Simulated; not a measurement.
System: Pb(110)-(2x1)-N added row.

The cell holds 10 atoms: 9 Pb and 1 N. Cell: a = 4.950 Å, b = 7.000 Å, c = 24.100 Å, α = 90.0°, β = 90.0°, γ = 90.0°. Vacuum lies along c.

```
Pb N
1.0
     4.95000    0.00000    0.00000
     0.00000    7.00036    0.00000
     0.00000    0.00000   24.10036
Pb N
9 1
Direct
  0.00000 0.00000 0.35269
  0.00000 0.50000 0.35269
  0.50000 0.25000 0.42531
  0.50000 0.75000 0.42531
  0.00000 0.00000 0.49681
  0.00000 0.50000 0.49229
  0.50000 0.25601 0.57280
  0.50000 0.74399 0.57280
  0.00000 0.00000 0.64675
  0.50000 0.00000 0.63085
```

Method: plane-wave DFT, PBE, built-in PAW; Tersoff-Hamann images. Settings: cutoff 420 eV, 12×10×1 k-mesh, Fermi-Dirac occupations, smearing width 0.05 eV, surface Pb(110)-(2x1)-N added row, biases (-0.05, -0.4, -1.2, 0.05, 0.4, 1.2) V, heights (3, 5) Å, PAW set soft 2. This run has no spin polarisation although its electron count is odd. The in-plane cell was held at the value typed in, not relaxed. Spin-orbit coupling is left out, which matters for the bands of elements this heavy.

Question: What does the calculation give for the density of states against energy?

An odd count of 131 valence electrons without spin polarisation leaves states at the Fermi level. The most distinct maxima of the density of states lie at -3.26, -3.02, 2.08, 2.22 and 2.47 eV, the highest at -3.26 eV.

The density of states has structure finer than the step of the table below, so its rows give means over 0.25 eV, whole bins alone (the curve runs from -5 to 4 eV). Peaks (eV: height): -3.260: 16.8, -3.020: 14.2, 2.080: 15.5, 2.220: 13.5, 2.470: 13.1, 3.620: 12.3, 3.890: 13.1.

Table of density of states by energy, zero at the Fermi level; means over each step:

```tsv
energy (eV)	density of states (states/eV a cell)
-4.25	0
-4.00	0.0228
-3.75	1.55
-3.50	2.33
-3.25	5.03
-3.00	6.84
-2.75	6.01
-2.50	5.92
-2.25	7.22
-2.00	6.52
-1.75	6.54
-1.50	4.26
-1.25	6.57
-1.00	6.01
-0.75	5.93
-0.50	5.35
-0.25	5.44
0.00	6.07
0.25	7.93
0.50	8.05
0.75	5.40
1.00	5.76
1.25	4.13
1.50	7.69
1.75	7.26
2.00	9.37
2.25	9.64
2.50	8.39
2.75	5.46
3.00	7.10
3.25	7.59
3.50	8.70
3.75	9.39
```

Wall times in the study that this comes from, which may hold more runs than are used here (PBE, Pb9N, 10 atoms, cutoff 420 eV), all on 4 threads of Intel Xeon Platinum 8375C at 2.90GHz (Ice Lake), shared host:

| run | k-mesh | wall time |
| --- | --- | --- |
| relaxation of atoms | 6×4×1 | 92 s |
| SCF and DOS | 12×10×1 | 85 s |
| SCF (altered settings) | 3×2×1 | 8.7 s |

[Logs are printed without paths, hosts, clocks, repeated set-up lines and the standing remarks that a program may print on its own settings, such as how far it seeks lower states.]

[Hosts, paths, dates, database ids (printed as entryN), source tags and the programs' standing remarks are cut or masked in the printed files.]
